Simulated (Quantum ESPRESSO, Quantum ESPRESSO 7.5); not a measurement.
# 1T-PtSe2, 1 layer, rectangular cell, stepped through strain along the second axis

Wanted: a table for 1T-PtSe2, 1 layer, rectangular cell against strain along the second axis, and what can be fitted to it.

Program: Quantum ESPRESSO 7.5. Level of theory: plane-wave DFT, PBE, GBRV ultrasoft pseudopotentials. Results are calculated unless marked as measured.

Most raw output is cut from this account.

**1. Starting point**

The cell holds 6 atoms: 4 Se and 2 Pt. Cell: a = 3.750 Å, b = 6.495 Å, c = 17.268 Å, α = 90.0°, β = 90.0°, γ = 90.0°. It derives from PtSe2. Vacuum lies along c.

Set-up: Cell and atoms are first relaxed; each strained cell is then held, the other axis too, and the atoms relax in it. A periodic run with 15 Å of vacuum in the starting cell gives the vacuum levels, and bands follow along a path.

Members -2, -1, 0, 1 and 2 took the same steps and show in the table alone.

**2. Relaxing cell and ions of the reference**

What the set-up leaves free in this member is relaxed.

ref.relax.in

```
&control
  prefix = 'ref.relax'
  outdir = './out'
  pseudo_dir = './pseudo'
  nstep = 80
  forc_conv_thr = 0.0004
  calculation = 'vc-relax'
  etot_conv_thr = 1e-06
/
&system
  ibrav = 0
  nat = 6
  ntyp = 2
  ecutwfc = 50
  ecutrho = 250
  occupations = 'smearing'
  smearing = 'fd'
  degauss = 0.004
/
&electrons
  conv_thr = 1e-09
  mixing_beta = 0.4
  electron_maxstep = 120
  mixing_mode = 'plain'
/
&ions
/
&cell
  cell_dofree = '2Dxy'
  press_conv_thr = 0.3
/
ATOMIC_SPECIES
  Se  78.9710  se_pbe_v1.uspp.F.UPF
  Pt  195.0840  pt_pbe_v1.4.uspp.F.UPF
CELL_PARAMETERS angstrom
  3.75000000000000 0.00000000000000 0.00000000000000
  0.00000000000000 6.49519052838329 0.00000000000000
  0.00000000000000 0.00000000000000 17.26771779549397
ATOMIC_POSITIONS crystal
  Se  0.500000000000 0.166666666700 0.434336493613
  Se  0.000000000100 0.666666666700 0.434336493613
  Pt  0.000000000000 0.000000000000 0.500000000000
  Pt  0.500000000000 0.500000000000 0.500000000000
  Se  0.000000000000 0.333333333400 0.565663506387
  Se  0.500000000000 0.833333333300 0.565663506387
K_POINTS automatic
  8 4 1 0 0 0
```

Started as:

```
$ OMP_NUM_THREADS=1 mpirun -n 4 pw.x -nk 2 -in ref.relax.in > ref.relax.out
```

Elapsed: 12 min, on 4 MPI ranks of Arm Neoverse V1, shared host; peak memory 1.1 GiB.

Relaxation path:

```tsv
step	energy less that of the first step (eV)	largest force (eV/Å)	volume (Å³)
1	0.0000	2.1917	420.59
2	-0.4163	1.3679	426.06
3	-0.6411	0.5947	430.90
4	-0.6892	0.1485	432.91
5	-0.6954	0.0651	432.31
6	-0.7030	0.0039	430.81
7	-0.7114	0.0369	428.58
8	-0.7205	0.0597	425.23
9	-0.7268	0.0491	420.23
10	-0.7273	0.0222	419.52
11	-0.7273	0.0026	419.50
12	-0.7273	0.0002	419.57
13	-0.7273	0.0003	419.57
```

```tsv
cell as run	before	after	change
a (Å)	3.750	3.745	-0.1 %
b (Å)	6.495	6.487	-0.1 %
```

The atoms that moved most (Å, along periodic axes as changes of fractional coordinates times the final cell, across vacuum about the mean position):

```tsv
atom	dx	dy	dz	length
Se2	0.000	0.000	-0.175	0.175
Se5	0.000	0.000	0.175	0.175
Se6	0.000	0.000	0.175	0.175
Se1	0.000	0.000	-0.175	0.175
```

 The last row is no step: it is a fresh SCF in the final cell with a new plane-wave basis, +0 meV from the row before.

This step gave:

- free energy: -8108.6572 eV
- Fermi energy: -0.4317 eV

**3. Relaxation with pw.x, -4 %**

m0.relax.in

```
&control
  prefix = 'm0.relax'
  outdir = './out'
  pseudo_dir = './pseudo'
  nstep = 40
  forc_conv_thr = 0.0003
  calculation = 'relax'
  tstress = .true.
/
&system
  ibrav = 0
  nat = 6
  ntyp = 2
  ecutwfc = 50
  ecutrho = 250
  occupations = 'smearing'
  smearing = 'fd'
  degauss = 0.002
/
&electrons
  conv_thr = 1e-09
  mixing_beta = 0.4
  electron_maxstep = 120
  mixing_mode = 'plain'
/
&ions
/
ATOMIC_SPECIES
  Se  78.9710  se_pbe_v1.uspp.F.UPF
  Pt  195.0840  pt_pbe_v1.4.uspp.F.UPF
CELL_PARAMETERS angstrom
  3.74538002400000 0.00000000000000 0.00000000000000
  0.00000000000000 6.22799908800000 0.00000000000000
  0.00000000000000 0.00000000000000 17.26771779500000
ATOMIC_POSITIONS crystal
  Se  0.500000000000 0.166646397300 0.424230697600
  Se  0.000000000100 0.666646432300 0.424230695500
  Pt  0.000000000000 0.000000000000 0.500000000000
  Pt  0.500000000000 0.500000000000 0.500000000000
  Se  0.000000000000 0.333353567800 0.575769304500
  Se  0.500000000000 0.833353602700 0.575769302400
K_POINTS automatic
  8 4 1 0 0 0
```

Started as:

```
$ OMP_NUM_THREADS=1 mpirun -n 4 pw.x -nk 2 -in m0.relax.in > m0.relax.out
```

Elapsed: 6.9 min, on 4 MPI ranks; peak memory 1.1 GiB; 28 min of CPU time.

Step by step:

```tsv
step	energy less that of the first step (eV)	largest force (eV/Å)
1	0.0000	0.6279
2	-0.0281	0.4620
3	-0.0494	0.2874
4	-0.0633	0.0481
5	-0.0636	0.0251
6	-0.0637	0.0198
7	-0.0637	0.0119
8	-0.0638	0.0017
```

The atoms that moved most (Å):

```tsv
atom	dx	dy	dz	length
Se1	0.000	-0.030	-0.043	0.053
Se6	0.000	0.030	0.043	0.053
Se5	0.000	0.030	0.043	0.053
Se2	0.000	-0.030	-0.043	0.053
```

Final coordinates:

```cif
data_structure
_symmetry_space_group_name_H-M 'P 1'
_symmetry_Int_Tables_number 1
_cell_length_a 3.7454
_cell_length_b 6.2280
_cell_length_c 17.2677
_cell_angle_alpha 90.000
_cell_angle_beta 90.000
_cell_angle_gamma 90.000
_cell_volume 402.79
loop_
_atom_site_label
_atom_site_type_symbol
_atom_site_fract_x
_atom_site_fract_y
_atom_site_fract_z
_atom_site_occupancy
Se1 Se 0.50000 0.16178 0.42174 1
Se2 Se 0.00000 0.66178 0.42174 1
Pt3 Pt 0.00000 0.00000 0.50000 1
Pt4 Pt 0.50000 0.50000 0.50000 1
Se5 Se 0.00000 0.33822 0.57826 1
Se6 Se 0.50000 0.83822 0.57826 1
```

The relaxation lowers the energy by 11 meV an atom.

Numbers from this step:

* free energy: -8108.5664 eV
* Fermi energy: -0.0855 eV

**4. Ground state, -4 %**

The self-consistent run of this member.

m0.scf.in

```
&control
  prefix = 'm0.scf'
  outdir = './out'
  pseudo_dir = './pseudo'
  calculation = 'scf'
  tprnfor = .true.
/
&system
  ibrav = 0
  nat = 6
  ntyp = 2
  ecutwfc = 40
  ecutrho = 200
  occupations = 'smearing'
  smearing = 'fd'
  degauss = 0.002
  nbnd = 32
/
&electrons
  conv_thr = 1e-09
  mixing_beta = 0.4
  electron_maxstep = 120
  mixing_mode = 'plain'
/
ATOMIC_SPECIES
  Se  78.9710  se_pbe_v1.uspp.F.UPF
  Pt  195.0840  pt_pbe_v1.4.uspp.F.UPF
CELL_PARAMETERS angstrom
  3.74538002400000 0.00000000000000 0.00000000000000
  0.00000000000000 6.22799908800000 0.00000000000000
  0.00000000000000 0.00000000000000 17.26771779500000
ATOMIC_POSITIONS crystal
  Se  0.500000000000 0.161783053000 0.421737951100
  Se  0.000000000100 0.661783100800 0.421737948400
  Pt  0.000000000000 0.000000000000 0.500000000000
  Pt  0.500000000000 0.500000000000 0.500000000000
  Se  0.000000000000 0.338216899300 0.578262051600
  Se  0.500000000000 0.838216947000 0.578262048900
K_POINTS automatic
  8 4 1 0 0 0
```

Started as:

```
$ OMP_NUM_THREADS=1 mpirun -n 4 pw.x -nk 2 -in m0.scf.in > m0.scf.out
```

Wall time 46 s (4 MPI ranks); peak memory 0.78 GiB; 3.1 min of CPU time.

This step gave:

| Quantity | Value |
| --- | --- |
| free energy | -8108.5239 eV |
| Fermi energy | -0.088 eV |
| valence top, on the run's zero | -0.6473 eV |
| conduction bottom, on the run's zero | 0.5068 eV |
| gap by band count | 1.154 eV |

**5. Electrostatic potential, -4 %**

plot_num = 11 writes the bare and Hartree potential, from which vacuum levels or, in a crystal, the mean potential are read.

m0.pot.in

```
&inputpp
  prefix = 'm0.scf'
  outdir = './out'
  filplot = 'm0.pot.dat'
  plot_num = 11
/
```

Started as:

```
$ OMP_NUM_THREADS=1 mpirun -n 4 pp.x -in m0.pot.in > m0.pot.out
```

Elapsed: 1.2 s, on 4 MPI ranks; peak memory 0.13 GiB; 4.4 s of CPU time.

Read from the output:

| Item | Value |
| --- | --- |
| slope of the potential above | 1.25e-4 eV/Å |
| upper vacuum line continued to the top atoms, over the valence top | 5.409 eV |
| slope of the potential below | -9.89e-5 eV/Å |
| lower vacuum line continued to the bottom atoms, over the valence top | 5.409 eV |
| vacuum level at the upper face over the valence top of the mesh | 5.410 eV |
| vacuum level at the lower face over the valence top of the mesh | 5.410 eV |

Electrostatic potential energy of an electron; zero at the highest filled level of the SCF mesh. Potential energy, planar mean against z:

```tsv
z (Å)	potential energy, planar mean (eV)
0.0	5.41
0.5	5.41
1.0	5.41
1.5	5.41
2.0	5.41
2.5	5.41
3.0	5.41
3.5	5.41
4.0	5.41
4.5	5.39
5.0	5.35
5.5	5.16
6.0	4.37
6.5	0.952
7.0	-9.21
7.5	-11.6
8.0	-7.91
8.5	-13.1
9.0	-11.2
9.5	-8.29
10.0	-12.5
10.5	-4.03
11.0	3.13
11.5	4.88
12.0	5.28
12.5	5.38
13.0	5.40
13.5	5.41
14.0	5.41
14.5	5.41
15.0	5.41
15.5	5.41
16.0	5.41
16.5	5.41
17.0	5.41
```

**6. Band structure, -4 %**

Bands along a path place the edges.

m0.bands.in, as its differences from the input of step 4:

```diff
@@ -1,7 +1,6 @@
 &control
-  prefix = 'm0.scf'
+  prefix = 'm0.bands'
   outdir = './out'
   pseudo_dir = './pseudo'
-  calculation = 'scf'
-  tprnfor = .true.
+  calculation = 'bands'
 /
@@ -16,6 +15,6 @@
   degauss = 0.002
-  nbnd = 32
+  nbnd = 34
 /
 &electrons
-  conv_thr = 1e-09
+  conv_thr = 1e-07
   mixing_beta = 0.4
@@ -38,3 +37,8 @@
   Se  0.500000000000 0.838216947000 0.578262048900
-K_POINTS automatic
-  8 4 1 0 0 0
+K_POINTS crystal_b
+5
+  0.0000000000 0.0000000000 0.0000000000 12
+  0.5000000000 0.0000000000 0.0000000000 12
+  0.5000000000 0.5000000000 0.0000000000 12
+  0.0000000000 0.5000000000 0.0000000000 12
+  0.0000000000 0.0000000000 0.0000000000 1
```

Started as:

```
$ cp -r out/m0.scf.save out/m0.bands.save
$ cp out/m0.scf.xml out/m0.bands.xml
$ OMP_NUM_THREADS=1 mpirun -n 4 pw.x -nk 4 -in m0.bands.in > m0.bands.out
```

The job ended after 2.3 min (4 MPI ranks; peak memory 0.56 GiB; 9.2 min of CPU time).

This step gave:

| Quantity | Value |
| --- | --- |
| valence top, on the run's zero | -0.6462 eV |
| conduction bottom, on the run's zero | 0.5190 eV |
| gap by band count | 1.165 eV |

Band numbers count within the set of bands kept for display. The electronic bands at the labelled points (eV, zero at the highest filled level of the SCF mesh; v1 is the highest filled band, c1 the lowest empty one):

```tsv
point	v4	v3	v2	v1	c1	c2	c3	c4
Γ	-1.60	-0.99	-0.29	0.00	2.28	2.42	2.76	2.76
halfway	-1.10	-0.62	-0.56	-0.32	1.42	1.45	1.82	1.85
X	-1.62	-1.62	-0.68	-0.68	1.26	1.26	1.93	1.93
halfway	-1.68	-1.68	-1.05	-1.05	1.86	1.86	2.05	2.05
S	-1.85	-1.85	-1.79	-1.79	2.16	2.16	2.53	2.53
halfway	-1.10	-1.10	-0.49	-0.49	1.43	1.43	1.99	1.99
Y	-0.62	-0.62	-0.47	-0.47	1.20	1.20	2.30	2.30
halfway	-0.95	-0.69	-0.29	-0.25	1.83	1.89	2.36	2.52
Γ	-1.60	-0.99	-0.29	0.00	2.28	2.42	2.76	2.76
```

Along this path the valence top lies at Γ and the conduction bottom near Y.

**7. Relaxation with pw.x, -3 %**

m1.relax.in

```
&control
  prefix = 'm1.relax'
  outdir = './out'
  pseudo_dir = './pseudo'
  nstep = 40
  forc_conv_thr = 0.0003
  calculation = 'relax'
  tstress = .true.
/
&system
  ibrav = 0
  nat = 6
  ntyp = 2
  ecutwfc = 50
  ecutrho = 250
  occupations = 'smearing'
  smearing = 'fd'
  degauss = 0.002
/
&electrons
  conv_thr = 1e-09
  mixing_beta = 0.4
  electron_maxstep = 120
  mixing_mode = 'plain'
/
&ions
/
ATOMIC_SPECIES
  Se  78.9710  se_pbe_v1.uspp.F.UPF
  Pt  195.0840  pt_pbe_v1.4.uspp.F.UPF
CELL_PARAMETERS angstrom
  3.74538002400000 0.00000000000000 0.00000000000000
  0.00000000000000 6.29287407850000 0.00000000000000
  0.00000000000000 0.00000000000000 17.26771779500000
ATOMIC_POSITIONS crystal
  Se  0.500000000000 0.166646397300 0.424230697600
  Se  0.000000000100 0.666646432300 0.424230695500
  Pt  0.000000000000 0.000000000000 0.500000000000
  Pt  0.500000000000 0.500000000000 0.500000000000
  Se  0.000000000000 0.333353567800 0.575769304500
  Se  0.500000000000 0.833353602700 0.575769302400
K_POINTS automatic
  8 4 1 0 0 0
```

Started as:

```
$ OMP_NUM_THREADS=1 mpirun -n 4 pw.x -nk 2 -in m1.relax.in > m1.relax.out
```

Elapsed: 6.4 min, on 4 MPI ranks; peak memory 1.1 GiB; 26 min of CPU time.

Relaxation path:

```tsv
step	energy less that of the first step (eV)	largest force (eV/Å)
1	0.0000	0.4491
2	-0.0145	0.3359
3	-0.0257	0.2153
4	-0.0335	0.0462
5	-0.0339	0.0195
6	-0.0339	0.0157
7	-0.0339	0.0101
```

The atoms that moved most (Å):

```tsv
atom	dx	dy	dz	length
Se2	0.000	-0.021	-0.033	0.039
Se5	0.000	0.021	0.033	0.039
Se1	0.000	-0.021	-0.033	0.039
Se6	0.000	0.021	0.033	0.039
```

Final coordinates:

```xyz
6
Lattice="3.7454 0.0000 0.0000 0.0000 6.2929 0.0000 0.0000 0.0000 17.2677" Properties=species:S:1:pos:R:3
Se    1.8727    1.0275    7.2929
Se    0.0000    4.1739    7.2929
Pt    0.0000    0.0000    8.6339
Pt    1.8727    3.1464    8.6339
Se    0.0000    2.1190    9.9748
Se    1.8727    5.2654    9.9748
```

The relaxation lowers the energy by 6 meV an atom.

This step gave:

| Item | Value |
| --- | --- |
| free energy | -8108.6060 eV |
| Fermi energy | -0.1919 eV |

**8. Ground state, -3 %**

m1.scf.in

```
&control
  prefix = 'm1.scf'
  outdir = './out'
  pseudo_dir = './pseudo'
  calculation = 'scf'
  tprnfor = .true.
/
&system
  ibrav = 0
  nat = 6
  ntyp = 2
  ecutwfc = 40
  ecutrho = 200
  occupations = 'smearing'
  smearing = 'fd'
  degauss = 0.002
  nbnd = 32
/
&electrons
  conv_thr = 1e-09
  mixing_beta = 0.4
  electron_maxstep = 120
  mixing_mode = 'plain'
/
ATOMIC_SPECIES
  Se  78.9710  se_pbe_v1.uspp.F.UPF
  Pt  195.0840  pt_pbe_v1.4.uspp.F.UPF
CELL_PARAMETERS angstrom
  3.74538002400000 0.00000000000000 0.00000000000000
  0.00000000000000 6.29287407850000 0.00000000000000
  0.00000000000000 0.00000000000000 17.26771779500000
ATOMIC_POSITIONS crystal
  Se  0.500000000000 0.163273755400 0.422345573000
  Se  0.000000000100 0.663273727400 0.422345577900
  Pt  0.000000000000 0.000000000000 0.500000000000
  Pt  0.500000000000 0.500000000000 0.500000000000
  Se  0.000000000000 0.336726272700 0.577654422100
  Se  0.500000000000 0.836726244600 0.577654427000
K_POINTS automatic
  8 4 1 0 0 0
```

Started as:

```
$ OMP_NUM_THREADS=1 mpirun -n 4 pw.x -nk 2 -in m1.scf.in > m1.scf.out
```

Elapsed: 46 s, on 4 MPI ranks; peak memory 0.79 GiB.

Numbers from this step:

| Item | Value |
| --- | --- |
| free energy | -8108.5635 eV |
| Fermi energy | -0.1618 eV |
| valence top, on the run's zero | -0.7778 eV |
| conduction bottom, on the run's zero | 0.4423 eV |
| gap by band count | 1.220 eV |

**9. Relaxing the ions, 3 %**

m7.relax.in

```
&control
  prefix = 'm7.relax'
  outdir = './out'
  pseudo_dir = './pseudo'
  nstep = 40
  forc_conv_thr = 0.0003
  calculation = 'relax'
  tstress = .true.
/
&system
  ibrav = 0
  nat = 6
  ntyp = 2
  ecutwfc = 50
  ecutrho = 250
  occupations = 'smearing'
  smearing = 'fd'
  degauss = 0.002
/
&electrons
  conv_thr = 1e-09
  mixing_beta = 0.4
  electron_maxstep = 120
  mixing_mode = 'plain'
/
&ions
/
ATOMIC_SPECIES
  Se  78.9710  se_pbe_v1.uspp.F.UPF
  Pt  195.0840  pt_pbe_v1.4.uspp.F.UPF
CELL_PARAMETERS angstrom
  3.74538002400000 0.00000000000000 0.00000000000000
  0.00000000000000 6.68212402150000 0.00000000000000
  0.00000000000000 0.00000000000000 17.26771779500000
ATOMIC_POSITIONS crystal
  Se  0.500000000000 0.166646397300 0.424230697600
  Se  0.000000000100 0.666646432300 0.424230695500
  Pt  0.000000000000 0.000000000000 0.500000000000
  Pt  0.500000000000 0.500000000000 0.500000000000
  Se  0.000000000000 0.333353567800 0.575769304500
  Se  0.500000000000 0.833353602700 0.575769302400
K_POINTS automatic
  8 4 1 0 0 0
```

Started as:

```
$ OMP_NUM_THREADS=1 mpirun -n 4 pw.x -nk 2 -in m7.relax.in > m7.relax.out
```

Wall time 6.8 min (4 MPI ranks); peak memory 1.1 GiB; 27 min of CPU time.

The steps of the relaxation:

```tsv
step	energy less that of the first step (eV)	largest force (eV/Å)
1	0.0000	0.3405
2	-0.0086	0.2730
3	-0.0159	0.1985
4	-0.0224	0.0871
5	-0.0239	0.0258
6	-0.0240	0.0212
7	-0.0240	0.0162
8	-0.0241	0.0088
```

The atoms that moved most (Å):

```tsv
atom	dx	dy	dz	length
Se1	0.000	0.017	0.031	0.035
Se6	0.000	-0.017	-0.031	0.035
Se2	0.000	0.017	0.031	0.035
Se5	0.000	-0.017	-0.031	0.035
```

The relaxation lowers the energy by 4 meV an atom.

This step gave:

```
free energy  : -8108.6098 eV
Fermi energy : -0.5831 eV
```

[end of part 1 of 2]

[Logs are printed without paths, hosts, clocks, repeated set-up lines and the standing remarks that a program may print on its own settings, such as how far it seeks lower states.]

[Hosts, paths, dates, database ids (printed as entryN), source tags and the programs' standing remarks are cut or masked in the printed files.]

[Maps of the electrostatic potential energy from the unnamed code leave out the sawtooth potential of an applied field or a dipole correction, so their vacuum need not be flat; planar profiles and work functions include it.]
